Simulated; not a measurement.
**AlGaP2 (zincblende [001] superlattice) (P-4m2): band gap by G0W0 on LDA**

Wanted: the gap of AlGaP2 (zincblende [001] superlattice) (P-4m2) with a many-body correction, and the time that it takes.

Main program and level: unnamed code; LDA, then G0W0 on it, plane waves, PAW.

Report form: the programs' logs are mostly left out.

The structure was built from a prototype and need not be the compound's stable phase.

**1. The structure**

It takes space group P-4m2 (No. 115, tetragonal). The conventional cell has a = 3.831 Å, b = 3.831 Å, c = 10.812 Å, α = 90.00°, β = 90.00°, γ = 90.00°. Ga has 4 P at 2.34 Å nearest. Nearest to P lie 4 Ga at 2.34 Å. P has 2 Ga at 2.34 Å and 2 Al at 2.35 Å nearest. Al has 4 P at 2.35 Å nearest. P has 4 Al at 2.35 Å nearest. It derives from GaP. Farther neighbours are not listed.

The structure was relaxed with LDA. The runs that relaxed it are not among those shown. The default PAW set here is soft_2. Its files were made with PBE.

**2. The LDA band structure**

Levels along a band path and on the mesh show where this functional puts the band edges.

This step: DFT, LDA, plane waves, PAW.

File input.yaml:

```yaml
crystal:
  lattice:
    - [3.830688335, 0.0, 0.0]
    - [0.0, 3.8306877183, 0.0]
    - [0.0, 0.0, 10.8117219548]
  atoms:
    - { symbol: Ga, position: [0.0, 0.0, 0.063424215] }
    - { symbol: P, position: [0.5, 0.0, 0.1874828193] }
    - { symbol: Ga, position: [0.5, 0.5, 0.3115414395] }
    - { symbol: P, position: [0.0, 0.5, 0.4360864885] }
    - { symbol: Al, position: [0.0, 0.0, 0.5615949064] }
    - { symbol: P, position: [0.5, 0.0, 0.6874827662] }
    - { symbol: Al, position: [0.5, 0.5, 0.813370676] }
    - { symbol: P, position: [0.0, 0.5, 0.9388790931] }
kpoints:
  mp_grid: { grid: [6, 6, 2] }
  band_path:
    path:
      - [[0.0, 0.0, 0.0], [0.0, 0.5, 0.0], [0.5, 0.5, 0.0], [0.0, 0.0, 0.0], [0.0, 0.0, 0.5], [0.0, 0.5, 0.5], [0.5, 0.5, 0.5], [0.0, 0.0, 0.5]]
      - [[0.0, 0.5, 0.0], [0.0, 0.5, 0.5]]
      - [[0.5, 0.5, 0.0], [0.5, 0.5, 0.5]]
    npoints: 10
hamiltonian:
  xc: lda
scf:
  occupations: { method: fermi_dirac, width: 0.02 }
  n_extra_bands: 6
output:
  eigenvalues: true
  write_density: true
  write_potential: true
  elf: true
  volumetric_format: npy
```

Command:

```console
$ dft run input.yaml --threads 3 --pin off --max-ram 92160MiB --backend cuda --events-out ev --progress --plain --runs-dir out --devices 1 --max-vram 13GiB  # rebuilt from the run's record
```

The job ended after 7.8 s (1 × NVIDIA H100 80GB HBM3 (shared by 6 runs) with 3 threads of AMD EPYC 7R13 (Zen 3), shared host; peak memory 0.94 GiB; 5.5 s of CPU time).

Numbers from this step:

```yaml
filled_bands: 26
gap: 1.374 eV
valence_top_at: Γ
conduction_bottom_at: M
least_direct_gap: 1.393 eV
```

Over mesh and path the gap is 1.374 eV, from k = Γ to k = (0.500, 0.500, 0.000). The least direct gap found is 1.393 eV, at k = Γ.

The electronic bands at the labelled points (eV, zero at the top of the highest nominally filled band):

```tsv
point	band 23	band 24	band 25	band 26	band 27	band 28	band 29	band 30
Γ	-1.55	0.00	0.00	0.00	1.39	1.88	2.13	2.44
halfway	-1.31	-1.29	-1.19	-0.22	2.11	2.89	3.02	3.73
X	-0.98	-0.98	-0.97	-0.96	2.07	2.11	3.42	3.43
halfway	-2.34	-2.33	-1.78	-1.78	2.78	2.79	3.30	3.43
M	-2.48	-2.48	-2.47	-2.47	1.37	1.42	1.97	1.97
halfway	-1.56	-1.55	-1.06	-1.05	2.34	3.30	3.38	3.89
Γ	-1.55	0.00	0.00	0.00	1.39	1.88	2.13	2.44
halfway	-1.10	-0.43	-0.16	-0.16	1.43	1.93	2.08	2.68
Z	-0.74	-0.74	-0.45	-0.45	1.49	1.80	2.40	2.47
halfway	-0.69	-0.62	-0.53	-0.48	2.26	2.42	2.58	3.00
R	-1.07	-1.03	-1.02	-1.01	2.71	2.78	3.31	3.34
halfway	-1.89	-1.88	-1.83	-1.83	2.30	2.36	2.62	2.65
A	-2.98	-2.95	-2.89	-2.83	2.23	2.52	2.61	2.90
halfway	-2.19	-2.11	-1.15	-1.12	3.38	3.43	3.57	3.82
Z	-0.74	-0.74	-0.45	-0.45	1.49	1.80	2.40	2.47
jump to X	-0.98	-0.98	-0.97	-0.96	2.07	2.11	3.42	3.43
halfway	-1.08	-1.06	-0.99	-0.99	2.36	2.40	3.40	3.42
R	-1.07	-1.03	-1.02	-1.01	2.71	2.78	3.31	3.34
jump to M	-2.48	-2.48	-2.47	-2.47	1.37	1.42	1.97	1.97
halfway	-2.65	-2.65	-2.62	-2.61	1.68	1.74	2.28	2.28
A	-2.98	-2.95	-2.89	-2.83	2.23	2.52	2.61	2.90
```

Electrostatic potential energy in the ca plane at fractional y = 0.000, with atoms of Ga and P and Al within 0.2 Å of it. With pseudopotentials it is smooth inside the atoms' cores, unlike the true potential.

Values in eV, 6 rows by 16 columns, each cell a mean:
```
-14 -16  -2   8  10  11  10   3  -9  -8  -1   8  10  11  10   4
  2  -1  -6  -8   6  10  10   8   2   0  -5  -8   6  10  10   8
  9   3 -41 -50  -6   9  10  10   9   3 -40 -50  -5   9  10  10
  8   4 -32 -41  -2   9  10   9   8   3 -31 -41  -2   9  10  10
 -3  -6   0   1   8  10  10   7  -3  -5   0   1   8  10  10   7
-16 -16  -4   9  10  11  10   2  -7  -5  -3   9  10  11  10   3
```
Columns run along c (10.8 Å; values clipped at the 3rd and 97th percentile), rows up along a (3.8 Å). Atoms in or near the plane, at fractional coordinates: Ga at (0.06, 0.00), P at (0.19, 0.50), Al at (0.56, 0.00), P at (0.69, 0.50).

ELF in the ca plane at fractional y = 0.000, with atoms of Ga and P and Al within 0.2 Å of it. It is the smooth field of the valence electrons, not physical close to the nuclei.

Ten even steps from '_' (0.01) to '@' (0.93), each cell a mean:
```
..____..::--::..________..::--..____::++++--..________..::::
::::::--++##**==::________..::....==@@@@%%##==::________..::
::::==##@@@@##**++::________..::==%%@@@@@@%%##++--________..
..--**@@%%++--**##==..________..==%%@@%%++--**##++::________
__--**%%==____++%%**::________..==##%%==____++%%##--________
..--##%%**..__**##++::________..==##@@**....++%%**--________
::--**%%@@%%**##**--..________::++%%@@@@%%**##**==..______..
::::--++##%%##++--..______..::::--##@@@@@@##**==..______..::
::..__::--++==::..______..::::..__..**%%##++--..________::::
..__..__::::..__________..----__....__----::__________..::::
```
Columns run along c (10.8 Å), rows up along a (3.8 Å). Atoms in or near the plane, at fractional coordinates: Ga at (0.06, 0.00), P at (0.19, 0.50), Al at (0.56, 0.00), P at (0.69, 0.50).

**3. The quasiparticle correction**

G0W0 replaces the xc potential by a self-energy built once from the orbitals of the start. Levels are corrected in the window of bands that the input names, at points of the mesh.

This step: G0W0 on LDA, plane waves, PAW.

input.yaml, the sections that differ from step 2:

```yaml
kpoints:
  mp_grid: { grid: [4, 4, 2] }
scf:
  occupations: { method: fixed }
gw:
  n_empty_bands: 473
  ecut_chi: 120.0
  qp_bands: [v2, c2]
  qp_kpoints: band_edges
  screening: { model: contour_deformation }
# crystal, hamiltonian: as in step 2
# output: removed
```

Wall time 28 s (1 × NVIDIA H100 80GB HBM3 (shared by 6 runs) with 3 threads); peak memory 1.9 GiB; 44 s of CPU time.

Numbers from this step:

```
bands summed                                    : 499
RPA ε∞ on this mesh (eigenvalues)               : 9.963, 11.90, 11.90
plane waves in the screening matrix             : 479
q-points in the mesh                            : 32
G0W0 gap over the corrected points              : 2.042 eV
k of the valence top                            : 0, 0, 0
k of the conduction bottom                      : -0.5, -0.5, 0
starting gap on the mesh                        : 1.361 eV
Z at the valence top                            : 0.7632
Z at the conduction bottom                      : 0.7908
least direct G0W0 gap over the corrected points : 2.076 eV
```

Over 9 of 12 irreducible mesh points the G0W0 gap is 2.042 eV, from k = Γ to k = (-0.500, -0.500, 0.000). The LDA gap of this run on the mesh is 1.361 eV. The two states that bound the G0W0 gap lie that far apart at the start, so the correction of the gap is 2.042 − 1.361 = +0.681 eV. The start of this run differs from the step before in mesh (6×6×2 and 4×4×2).

Labels follow the order of the start: v1 is the top filled band, c1 the lowest empty one; levels that stay degenerate share a row, the window can cut a multiplet, doubted levels are not marked in this list, bands outside the window were not corrected, and the list may be a part of the corrected levels. Levels before and after the correction, in eV, zero at the valence-band top of each column:

```tsv
	conduction bottom	valence top
Kohn-Sham	1.36	0.00
G0W0	2.04	0.00
```

```tsv
	level	occupation	energy (eV)
Kohn-Sham	Γ v2-v1	2	0.000
Kohn-Sham	Γ c1	0	1.379
Kohn-Sham	Γ c2	0	1.871
Kohn-Sham	(-0.5 -0.5 0) v2-v1	2	-2.480
Kohn-Sham	(-0.5 -0.5 0) c1	0	1.361
Kohn-Sham	(-0.5 -0.5 0) c2	0	1.409
G0W0	Γ v2-v1	2	0.000
G0W0	Γ c1	0	2.076
G0W0	Γ c2	0	2.700
G0W0	(-0.5 -0.5 0) v2-v1	2	-2.563
G0W0	(-0.5 -0.5 0) c1	0	2.042
G0W0	(-0.5 -0.5 0) c2	0	2.089
```

The parts of the quasiparticle energy for the two states that bound the G0W0 gap, in eV on the run's own scale (QP = start + Σx + Σc − Vxc, with Σc at the quasiparticle energy):

```tsv
edge	k	band	start	Σx	Σc	Vxc	Z	QP
valence top	Γ	25	6.134	−16.745	1.344	−14.975	0.763	5.708
conduction bottom	(-0.500, -0.500, 0.000)	27	7.495	−6.083	−3.759	−10.098	0.791	7.750
```

**4. Spin-orbit coupling in LDA**

This run has two-component orbitals with spin-orbit coupling.

This step: DFT, LDA with spin-orbit coupling, plane waves, PAW.

input.yaml, the sections that differ from step 3:

```yaml
kpoints:
  mp_grid: { grid: [6, 6, 2] }
  band_path:
    path:
      - [0.0, 0.0, 0.0]
      - [0.0, 0.5, 0.0]
      - [0.5, 0.5, 0.0]
      - [0.0, 0.0, 0.5]
      - [0.0, 0.5, 0.5]
      - [0.5, 0.5, 0.5]
    npoints: 1
scf:
  occupations: { method: fixed }
  n_extra_bands: 12
magnetization:
  noncollinear: true
  spin_orbit: true
output:
  eigenvalues: true
# crystal, hamiltonian: as in step 3
# gw: removed
```

It took 5.3 s on 1 × NVIDIA H100 80GB HBM3 (shared by 6 runs) with 3 threads; peak memory 0.99 GiB.

Numbers from this step:

| Item | Value |
| --- | --- |
| gap | 1.348 eV |
| valence top at | Γ |
| conduction bottom at | M |
| least direct gap | 1.368 eV |

Over mesh and listed points the gap is 1.348 eV, from k = Γ to k = (0.500, 0.500, 0.000). The least direct gap found is 1.368 eV, at k = Γ. LDA+SOC against LDA: 1.348 − 1.374 = −0.026 eV, with the same mesh, set of files (read in its fully relativistic form for the spin-orbit run) and cutoff, and both edges at the same k points. The spin-orbit run sees mesh and listed points alone, so its gap is an upper bound: the coupling can move an edge off these points, the more so as this crystal has no centre of inversion, and the change over the zone, its sign included where it is small, is not known.

**5. The runs together**

Each gap is the least one over the points named; times are wall times on shared hosts, not benchmarks. A G0W0 time includes the run's own self-consistent start. Runs with listed points see these and the mesh alone, so an edge that moves elsewhere is missed. Rows marked * are further runs, not shown as steps, whose inputs differ from the G0W0 step on the same start in the columns given; solver thresholds can differ too. Symmetry makes (0.500, 0.500, 0.000) and (-0.500, -0.500, 0.000) one point.

```tsv
level	mesh	files, cutoff	bands summed, screening	points	gap (eV)	valence top	conduction bottom	least direct gap (eV)	time
LDA	6×6×2	soft_2 PAW, 420 eV	-	mesh and path	1.374	Γ	(0.500, 0.500, 0.000)	1.393	7.8 s
LDA+SOC	6×6×2	soft_2 PAW, 420 eV	-	mesh and listed points	1.348	Γ	(0.500, 0.500, 0.000)	1.368	5.3 s
G0W0@LDA*	4×4×2	soft_2 PAW, 420 eV	145, 48 eV	9 of 12 irreducible mesh points	1.802	Γ	(-0.500, -0.500, 0.000)	1.828	11 s
G0W0@LDA	4×4×2	soft_2 PAW, 420 eV	499, 120 eV	9 of 12 irreducible mesh points	2.042	Γ	(-0.500, -0.500, 0.000)	2.076	28 s
```

**6. Outcome**

| Item | Value |
| --- | --- |
| LDA gap over mesh and path | 1.374 eV, from k = Γ to k = (0.500, 0.500, 0.000) |
| G0W0@LDA gap over 9 of 12 irreducible mesh points | 2.042 eV, from k = Γ to k = (-0.500, -0.500, 0.000) |
| LDA+SOC gap over mesh and listed points | 1.348 eV |
| GW settings | 4×4×2 mesh, 473 empty bands, screening to 120 eV |
| known limits | finite bands, screening cutoff and k mesh; no spin-orbit coupling in G0W0; d shells not analysed |

What this shows: Over 9 of 12 irreducible mesh points the G0W0 gap is 2.042 eV, from k = Γ to k = (-0.500, -0.500, 0.000). The LDA gap of this run on the mesh is 1.361 eV. The two states that bound the G0W0 gap lie that far apart at the start, so the correction of the gap is 2.042 − 1.361 = +0.681 eV. The valence state moves by 5.708 − 6.134 = −0.426 eV and the conduction state by 7.750 − 7.495 = +0.255 eV, on the run's own scale; with 145 bands the edge states move by +0.063 and +0.505 eV, so the split between the edges depends on the bands and cutoff. Both edges that LDA shows over mesh and path lie at k points where levels were corrected. Levels at other points were not corrected, so a lower G0W0 gap elsewhere in the zone is not ruled out. From 145 bands and 48 eV to 499 bands and 120 eV the gap moves by 2.042 − 1.802 = +0.240 eV; bands and screening cutoff rise together, so their parts are not told apart. Two runs can't test a law of convergence, so the limit is not known. LDA+SOC against LDA: 1.348 − 1.374 = −0.026 eV, with the same mesh, set of files (read in its fully relativistic form for the spin-orbit run) and cutoff, and both edges at the same k points. The spin-orbit run sees mesh and listed points alone, so its gap is an upper bound: the coupling can move an edge off these points, the more so as this crystal has no centre of inversion, and the change over the zone, its sign included where it is small, is not known. What spin-orbit coupling does to the G0W0 levels was not computed, so no sum with the G0W0 gap is formed. The G0W0 runs are scalar-relativistic. One-shot GW is known to converge slowly in bands for compounds with shallow d shells. The cell holds Ga; the filling of the d shell and its place against the gap were not analysed here. No pair of G0W0 runs that differ in the mesh alone is shown (4×4×2 is a supercell whose nearest images lie 15 Å apart), so the error from the mesh is not known here. G0W0 is shown with one set of atomic data (soft_2 PAW), so the error from the files is not known here.

[Paths, hosts, dates, memory and timing lines, banners, echoed tables and standing remarks are left out of the program output.]

[Logs are printed without paths, hosts, clocks, repeated set-up lines and the standing remarks that a program may print on its own settings, such as how far it seeks lower states.]

[Runs of the session that timed out or met a known fault of the program may be left out.]

[Cells called generated may have been cut or substituted from an entry of the Crystallography Open Database or the Materials Project.]

[Hosts, paths, dates, database ids (printed as entryN), source tags and the programs' standing remarks are cut or masked in the printed files.]

[Where an RPA ε∞ is given, it is that of the G0W0 mesh and is not shown converged in it. Names of k-points follow the symmetry that the program found, which can be lower than the space group named. Band edges on a path are those of the sampled points; other points can move an edge, and change direct to indirect where valleys lie close.]

[Hybrid gaps are those of their k-mesh and are not shown converged in it.]
